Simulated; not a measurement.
# C(111) slab, H on the bottom face (80 atoms): cheaper and dearer calculations compared, part 2 of 3

Aim: see how far forces and energy of C(111) slab, H on the bottom face (80 atoms) move when the settings change, and what each change costs. A setting counts as converged where the r.m.s. difference of forces stays under 1 % of the r.m.s. force.

Kohn-Sham DFT, PBE+D4, PAW (set soft_2), plane waves.

The cell: 64 C and 16 H. The main run has no spin polarisation.

So far. Step 3 (Dispersion D3(BJ)+ATM): Forces differ from the reference by 16 meV/Å r.m.s., 0.89 % of their size. Step 4 (Accuracy high): Forces differ from the reference by 0.027 meV/Å r.m.s., 0.0015 % of their size, well within a tolerance of 1 %.

## 5. Functional revPBE+D4

This functional strengthens the gradient correction of exchange, which tends to weaken binding against PBE. Besides, the parameters of the dispersion term change with the functional.

This step: Kohn-Sham DFT, revPBE+D4, PAW (set soft_2), plane waves.

Contents of input.yaml:

```yaml
crystal:
  lattice:
    - [10.089, 0.0, 0.0]
    - [-5.0445, 8.73733, 0.0]
    - [0.0, 0.0, 15.66426]
  atoms:
    [... the 80 atom lines of step 2 ...]
kpoints:
  mp_grid: { grid: [2, 2, 1] }
hamiltonian:
  xc: revpbe
  dispersion: d4
scf:
  occupations: { method: gaussian, width: 0.05 }
output:
  forces: true
  populations: true
  dos:
    method: { smearing: { sigma: 0.15 } }
    de: 0.1
    projected:
      site_lists:
        C: [C]
        H: [H]
        slab: [0, 1, 2, 3, 4, 5, 6, 7, 8, 9, 10, 11, 12, 13, 14, 15, 16, 17, 18, 19, 20, 21, 22, 23, 24, 25, 26, 27, 28, 29, 30, 31, 32, 33, 34, 35, 36, 37, 38, 39, 40, 41, 42, 43, 44, 45, 46, 47, 48, 49, 50, 51, 52, 53, 54, 55, 56, 57, 58, 59, 60, 61, 62, 63]
        hydrogen: [64, 65, 66, 67, 68, 69, 70, 71, 72, 73, 74, 75, 76, 77, 78, 79]
  eigenvalues: true
```

On the command line:

```sh
$ dft run input.yaml --threads 4 --pin off --max-ram 8192MiB --backend cpu --events-out ev --progress --plain --runs-dir out
```

Numbers of over 12 decimals in the logs are rounded to 6 here.

The log of the run:

```text
[...]
Crystal: 80 atoms, lattice volume = 1380.819 Å³
Basis set: ecut = 420 eV, 26945 PW (Γ), exchange–correlation on 144×144×216 points (8 copies of the dense FFT grid, shifted against one another)
Bands: 216, of which v1, the nominal top of the filled ones, is band 136 counted from 1 (135 counted from 0)
Symmetry: 1 space group operations
[...]
k-points: 4
[...]
SCF iter   1: F=—  HF=-16357.812003 eV  |F-HF|=—  |Δ(HF+E_count)|=         —  Δρ=1.82e-2  dr2=1.44e1  ethr=1.77e-3  ⟨swp⟩=7.2  Hψ=4633  notcnv=0  defer=251
[...]
SCF iter  18: F=—  HF=-16355.831957 eV  |F-HF|=—  |Δ(HF+E_count)|=   2.81e-7  Δρ=2.54e-6  dr2=1.35e-7  ethr=1.60e-10  ⟨swp⟩=2.5  Hψ=746  notcnv=0  defer=268
SCF iter  19: F=-16355.831957 eV  HF=-16355.831957 eV  |F-HF|=6.42e-8  |Δ(HF+E_count)|=   9.13e-8  Δρ=1.91e-6  dr2=8.55e-8  ethr=3.68e-11  ⟨swp⟩=29.5  Hψ=8028  notcnv=0
SCF 1 converged in 19 iterations: F = -16355.831957 eV  dr2 = 8.55e-8
[...]
SCF converged after 19 iterations
Free energy (F): -16355.831957 eV
[...]
Internal energy: -16355.686207 eV  (E = F + TS)
E sigma→0 (E₀):  -16355.759082 eV
Entropy (-TS):   -0.145750 eV (-1.822 meV/atom)
Fermi energy:    0.780982 eV
[...]
Σ components = -16355.831957   (vs F -16355.831957, Δ=0.00e0)
--- Forces (eV/Å), atoms counted from 1 ---
  atom   1  C      0.61648550    -1.39935822    -1.76336843
  atom   2  C     -0.24432284    -0.76783706     1.33146406
  atom   3  C      0.79709239    -0.31143292    -4.27928835
  atom   4  C     -0.74745464     1.06151656     4.71321166
[...]
atom  80  H     -0.07196853    -0.04429510     0.20657452
  max |Σ_I F_I| component: 1.53e-4 eV/Å
--- Band table (eV) ---
[...]
--- Löwdin populations: 80 sites ---
  site symbol       q [e]
     0      C      3.9536
     1      C      4.1329
     2      C      3.9974
[...]
79      H      0.8513
  spilling = 0.007028 (of n_electrons = 272.000000)
```

Run time: 33 s. Hardware: 4 threads of Intel Xeon 6975P-C (Granite Rapids), shared host; peak memory 5.6 GiB; 2 min of CPU time.

Forces differ from the reference by 33 meV/Å r.m.s., 1.9 % of their size.

## 6. Own harder PAW set (820 eV)

Another set of potentials is tried, to see how much of the result hangs on them. Both sets freeze the same number of core electrons. Besides, the cutoff goes from 420 to 820 eV.

This step: Kohn-Sham DFT, PBE+D4, PAW (dft set), plane waves.

Changes to input.yaml since step 5:

```diff
@@ -10,4 +10,5 @@
 hamiltonian:
-  xc: revpbe
+  xc: pbe
   dispersion: d4
+  pseudopotentials: { kind: paw, source: dft }
 scf:
@@ -18,3 +19,3 @@
   dos:
-    method: { smearing: { sigma: 0.15 } }
+    method: { smearing: { sigma: 0.08 } }
     de: 0.1
```

The log of the run:

```text
[...]
Crystal: 80 atoms, lattice volume = 1380.819 Å³
Basis set: ecut = 820 eV, 73591 PW (Γ), exchange–correlation on 192×192×300 points (8 copies of the dense FFT grid, shifted against one another)
Bands: 216, of which v1, the nominal top of the filled ones, is band 136 counted from 1 (135 counted from 0)
Symmetry: 1 space group operations
[...]
k-points: 4
[...]
SCF iter   1: F=—  HF=-16309.963422 eV  |F-HF|=—  |Δ(HF+E_count)|=         —  Δρ=8.16e-2  dr2=9.57e1  ethr=3.10e-3  ⟨swp⟩=8.0  Hψ=5423  notcnv=0  defer=235
[...]
SCF iter  19: F=—  HF=-16279.694454 eV  |F-HF|=—  |Δ(HF+E_count)|=   1.06e-7  Δρ=2.37e-6  dr2=1.85e-7  ethr=2.28e-10  ⟨swp⟩=2.2  Hψ=1125  notcnv=0  defer=268
SCF iter  20: F=-16279.694454 eV  HF=-16279.694454 eV  |F-HF|=2.75e-8  |Δ(HF+E_count)|=   5.54e-8  Δρ=1.23e-6  dr2=5.11e-8  ethr=3.68e-11  ⟨swp⟩=34.8  Hψ=10085  notcnv=0
SCF 1 converged in 20 iterations: F = -16279.694454 eV  dr2 = 5.11e-8
[...]
SCF converged after 20 iterations
Free energy (F): -16279.694454 eV
[...]
Internal energy: -16279.543162 eV  (E = F + TS)
E sigma→0 (E₀):  -16279.618808 eV
Entropy (-TS):   -0.151291 eV (-1.891 meV/atom)
Fermi energy:    0.654534 eV
[...]
Σ components = -16279.694454   (vs F -16279.694454, Δ=0.00e0)
--- Forces (eV/Å), atoms counted from 1 ---
  atom   1  C      0.62634058    -1.39718423    -1.81529411
  atom   2  C     -0.23328826    -0.74916764     1.36516131
  atom   3  C      0.79702951    -0.31916345    -4.21379541
  atom   4  C     -0.73769686     1.06411029     4.73282596
[...]
atom  80  H     -0.06945242    -0.04565332     0.14583642
  max |Σ_I F_I| component: 3.49e-4 eV/Å
--- Band table (eV) ---
[...]
--- Löwdin populations: 80 sites ---
  site symbol       q [e]
     0      C      3.9557
     1      C      4.1298
     2      C      3.9952
[...]
79      H      0.8560
  spilling = 0.006898 (of n_electrons = 272.000000)
```

Elapsed: 88 s, on 4 threads; peak memory 6 GiB; 5.4 min of CPU time.

The program notes that it cut back its work space to fit the memory limit.

Keys that differ from the reference: hamiltonian.pseudopotentials.kind = "paw" and hamiltonian.pseudopotentials.source = "dft".

Forces differ from the reference by 2.1 meV/Å r.m.s., 0.12 % of their size. It took 88 s and 20 cycles; the reference's time can't be set against it, since the two runs asked for unlike analyses.

## 7. A changed input

The input is spoilt on purpose; the run shows how that looks.

This step: Kohn-Sham DFT, PBE+D4, PAW (set soft_2), localised support functions (low).

input.yaml, the sections that differ from step 6:

```yaml
hamiltonian:
  xc: pbe
  dispersion: d4
scf:
  occupations: { method: gaussian, width: 0.05 }
  eigensolver: { kind: { support_functions: { accuracy: low } } }
  mixing: { beta: 1.0, preconditioner: none, ndim: 1 }
  max_iter: 100
output:
  forces: true
# crystal, kpoints: as in step 6
```

The log of the run:

```text
Warning: scf.eigensolver.kind.support_functions: disabling space-group detection — the functions' gradient is summed over unrotated k-points, so no spatial operation reduces the k-mesh or symmetrises the density; time reversal is kept, so that k and −k are solved as one point where they differ and the mesh holds both, and exact exchange and, on two spinor components, a DFT+U term hold to it where the run has them: [...]
settings of this run that can trade accuracy for cost: scf.eigensolver.kind.support_functions; scf.eigensolver.kind.support_functions.accuracy: low [...]
Engine: dft, x86_64-unknown-linux-gnu
Pseudopotentials: kind: paw
Pseudopotential: C, paw, valence charge 4, recommended cutoff 420 eV (normal), C.paw
Pseudopotential: H, paw, valence charge 1, recommended cutoff 420 eV (normal), H.paw
[... 5 lines on functional and potentials left out ...]
Crystal: 80 atoms, lattice volume = 1380.819 Å³
Basis set: ecut = 420 eV, 26945 PW (Γ), exchange–correlation on 144×144×216 points (8 copies of the dense FFT grid, shifted against one another)
Bands: 164, of which v1, the nominal top of the filled ones, is band 136 counted from 1 (135 counted from 0)
Symmetry: 1 space group operations
k-points: 4
[... 5 lines on functional and potentials left out ...]
Initial density: superposition of atomic densities (neutral atoms: chi_scale 0, normalization atom)
Initial wavefunctions: pseudopotential atomic-orbital guess
Eigensolver: Support functions (low, 48×48×72 points, laid for a spacing of at most 0.228497 Å, radius 3.215808 Å, 45 sites without an atom, 2 species' potentials softened for the grid, 2 wholly corrected for its errors in the mean over positions, 2 with the egg-box correction, energy correction by stochastic trace)
Functional: x = pbe(κ = 0.804, μ = 0.219515), c = pbe(β = 0.066725)
SCF iter   1: F=—  HF=-16288.976948 eV  |F-HF|=—  |Δ(HF+E_count)|=         —  Δρ=7.13e-2  dr2=7.37e1  ethr=1.00e-1
SCF iter   2: F=—  HF=-16379.081480 eV  |F-HF|=—  |Δ(HF+E_count)|=    9.01e1  Δρ=1.10e-1  dr2=7.59e2  ethr=2.71e-2
SCF iter   3: F=—  HF=-16362.799504 eV  |F-HF|=—  |Δ(HF+E_count)|=         —  Δρ=1.09e-1  dr2=6.75e2  ethr=2.71e-2
SCF iter   4: F=—  HF=-19164.878264 eV  |F-HF|=—  |Δ(HF+E_count)|=    2.80e3  Δρ=4.78e-1  dr2=2.33e4  ethr=2.71e-2
SCF iter   5: F=—  HF=-71714.618420 eV  |F-HF|=—  |Δ(HF+E_count)|=    5.25e4  Δρ=9.89e-1  dr2=1.14e5  ethr=2.71e-2
SCF iter   6: F=—  HF=-123099.229932 eV  |F-HF|=—  |Δ(HF+E_count)|=    5.14e4  Δρ=1.17e0  dr2=1.67e5  ethr=2.71e-2
SCF iter   7: F=—  HF=-124717.627507 eV  |F-HF|=—  |Δ(HF+E_count)|=    1.62e3  Δρ=1.18e0  dr2=1.71e5  ethr=2.71e-2
WARN: SCF iteration 7: the Harris–Foulkes energy stands at -1.2472e5 eV, against -16288.9769 eV at iteration 1 (that of least residual so far), and has stood under the runaway watch's bar for 3 iterations running; the SCF is not ended for it (`scf.max_iter` in the input reference has the rule and what to try)
SCF iter   8: F=—  HF=-127021.241747 eV  |F-HF|=—  |Δ(HF+E_count)|=    2.30e3  Δρ=1.18e0  dr2=1.71e5  ethr=2.71e-2
SCF iter   9: F=—  HF=-125364.483310 eV  |F-HF|=—  |Δ(HF+E_count)|=    1.66e3  Δρ=1.17e0  dr2=1.71e5  ethr=2.71e-2
SCF iter  10: F=—  HF=-126328.888107 eV  |F-HF|=—  |Δ(HF+E_count)|=    9.64e2  Δρ=1.17e0  dr2=1.70e5  ethr=2.71e-2
[...]
SCF iter  37: F=—  HF=-110815.804884 eV  |F-HF|=—  |Δ(HF+E_count)|=         —  Δρ=1.07e0  dr2=1.45e5  ethr=2.71e-2
[...]
Mixer restart at iter 38: flushing history
iteration 38: the SCF's residuals had fallen too slowly under its mixing. It goes on by minimising its free energy, and can end on another state than longer mixing would; under `scf.algorithm: density_mixing` no SCF does so, but by `scf.convergence.dm_fallback`
[...]
SCF iter  42: F=—  HF=-16276.515887 eV  |F-HF|=—  |Δ(HF+E_count)|=    1.89e2  Δρ=5.37e-2  dr2=1.08e2  ethr=7.06e-5
SCF iter  43: F=—  HF=-16265.838122 eV  |F-HF|=—  |Δ(HF+E_count)|=    1.07e1  Δρ=2.64e-2  dr2=2.53e1  ethr=7.06e-5
SCF iter  44: F=—  HF=-16279.341903 eV  |F-HF|=—  |Δ(HF+E_count)|=    1.35e1  Δρ=2.73e-2  dr2=1.99e1  ethr=7.06e-5
SCF iter  45: F=—  HF=-16280.091741 eV  |F-HF|=—  |Δ(HF+E_count)|=   7.50e-1  Δρ=2.39e-2  dr2=2.08e1  ethr=7.06e-5
```

Run time: 2.2 min. Hardware: 4 threads; peak memory 2.7 GiB.

Residual by cycle:

cycle, log10 residual and a bar from the least value:
```
        1        1.9 ####
        5        5.1 #############################
        9        5.2 ##############################
       13        5.2 #############################
       17        5.1 #############################
       21        5.2 #############################
       25        5.2 ##############################
       29        5.2 #############################
       33        5.1 #############################
       37        5.2 #############################
       41        3.4 ################
       45        1.3
```

The run was cut off at its time limit.

After 45 cycles the residual stands at 21.

The change made on purpose: support_functions.accuracy = "low", scf.mixing.beta = 1.0, scf.mixing.ndim = 1 and scf.mixing.preconditioner = "none".

## 8. Other settings

Changed here: scf.mixing.algorithm = "anderson", scf.mixing.beta = 0.2, scf.mixing.ndim = 4 and total_charge = 1.

This step: Kohn-Sham DFT, PBE+D4, PAW (set soft_2), plane waves.

input.yaml, the sections that differ from step 7:

```yaml
scf:
  occupations: { method: gaussian, width: 0.05 }
  mixing: { algorithm: anderson, beta: 0.2, ndim: 4 }
output:
  forces: true
  populations: intrinsic
  dos:
    method: { smearing: { sigma: 0.15 } }
    de: 0.1
    projected:
      site_lists:
        C: [C]
        H: [H]
        slab: [0, 1, 2, 3, 4, 5, 6, 7, 8, 9, 10, 11, 12, 13, 14, 15, 16, 17, 18, 19, 20, 21, 22, 23, 24, 25, 26, 27, 28, 29, 30, 31, 32, 33, 34, 35, 36, 37, 38, 39, 40, 41, 42, 43, 44, 45, 46, 47, 48, 49, 50, 51, 52, 53, 54, 55, 56, 57, 58, 59, 60, 61, 62, 63]
        hydrogen: [64, 65, 66, 67, 68, 69, 70, 71, 72, 73, 74, 75, 76, 77, 78, 79]
  eigenvalues: true
total_charge: 1
# crystal, kpoints, hamiltonian: as in step 7
```

The log of the run:

```text
[...]
Crystal: 80 atoms, lattice volume = 1380.819 Å³
Basis set: ecut = 420 eV, 26945 PW (Γ), exchange–correlation on 144×144×216 points (8 copies of the dense FFT grid, shifted against one another)
Bands: 216, of which v1, the nominal top of the filled ones, is band 136 counted from 1 (135 counted from 0)
Symmetry: 1 space group operations
[...]
k-points: 4
[...]
SCF iter   1: F=—  HF=-16282.076597 eV  |F-HF|=—  |Δ(HF+E_count)|=         —  Δρ=1.60e-2  dr2=1.24e1  ethr=1.77e-3  ⟨swp⟩=7.8  Hψ=4865  notcnv=0  defer=159
[...]
SCF iter  34: F=—  HF=-16279.663849 eV  |F-HF|=—  |Δ(HF+E_count)|=   2.78e-6  Δρ=2.31e-6  dr2=1.15e-7  ethr=3.37e-10  ⟨swp⟩=2.8  Hψ=1184  notcnv=0  defer=269  κ⁻¹=5.3e-5(r=3)
SCF iter  35: F=-16279.663850 eV  HF=-16279.663849 eV  |F-HF|=3.54e-7  |Δ(HF+E_count)|=   1.64e-7  Δρ=2.02e-6  dr2=8.99e-8  ethr=3.69e-11  ⟨swp⟩=29.0  Hψ=7947  notcnv=0
SCF 1 converged in 35 iterations: F = -16279.663850 eV  dr2 = 8.99e-8
[...]
SCF converged after 35 iterations
Stability not checked: this state was not tested for a lower state beside it, because the mixer in use, unlike msr1, does not test its closes by its own steps (another_mixer; see scf.mixing.algorithm and scf.lower_state_search)
Free energy (F): -16279.663850 eV
[...]
Internal energy: -16279.526958 eV  (E = F + TS)
E sigma→0 (E₀):  -16279.595404 eV
Entropy (-TS):   -0.136892 eV (-1.711 meV/atom)
Fermi energy:    -0.100729 eV
[...]
Σ components = -16279.663850   (vs F -16279.663850, Δ=0.00e0)
--- Forces (eV/Å), atoms counted from 1 ---
  atom   1  C      0.60895735    -1.39348311    -1.87289208
  atom   2  C     -0.25166683    -0.76908638     1.34196358
  atom   3  C      0.75404721    -0.29829863    -4.53245166
  atom   4  C     -0.71151781     1.04009317     5.14917298
[...]
atom  80  H     -0.06717739    -0.04058021     0.26434980
  max |Σ_I F_I| component: 2.96e-5 eV/Å
--- Band table (eV) ---
[...]
--- intrinsic populations: 80 sites ---
  site symbol       q [e]
     0      C      3.9662
     1      C      4.1662
     2      C      3.9972
[...]
79      H      0.8361
  spilling = 0.000000 (of n_electrons = 271.000000)
```

The job ended after 38 s (4 threads; peak memory 5.6 GiB).

Forces differ from the reference by 131 meV/Å r.m.s., 7.2 % of their size.

## 9. All settings compared

Each row is set against the plane-wave reference (Kohn-Sham DFT, PBE+D4, PAW (set soft_2), plane waves; r.m.s. force component 1.81 eV/Å). Energies are set beside the reference only for runs with its functional, potentials and electron count. Times are for 4 threads of Intel Xeon 6975P-C (Granite Rapids), shared host. The reference's time includes ELF and grids, which some other runs skip.

| run | Δ force, r.m.s. (meV/Å) | share of r.m.s. force (%) | Δ energy (meV/atom) | cycles | time | host memory (GiB) |
| --- | --- | --- | --- | --- | --- | --- |
| reference | - | - | - | 20 | 34 s | 5.6 |
| dispersion D3(BJ)+ATM | 16.0 | 0.887 | - | 20 | 31 s | 5.6 |
| accuracy high | 0.027 | 0.0015 | 0 | 19 | 28 s | 5.7 |
| functional revPBE+D4 | 33.5 | 1.85 | - | 19 | 33 s | 5.6 |
| own harder PAW set (820 eV) | 2.13 | 0.118 | - | 20 | 88 s | 6.0 |
| scf.mixing.algorithm = "anderson", scf.mixing.beta = 0.2, scf.mixing.ndim = 4 and total_charge = 1 | 131 | 7.24 | - | 35 | 38 s | 5.6 |

[end of part 2 of 3]

[Logs are printed without paths, hosts, clocks, repeated set-up lines and the standing remarks that a program may print on its own settings, such as how far it seeks lower states.]

[Hosts, paths, dates, database ids (printed as entryN), source tags and the programs' standing remarks are cut or masked in the printed files.]
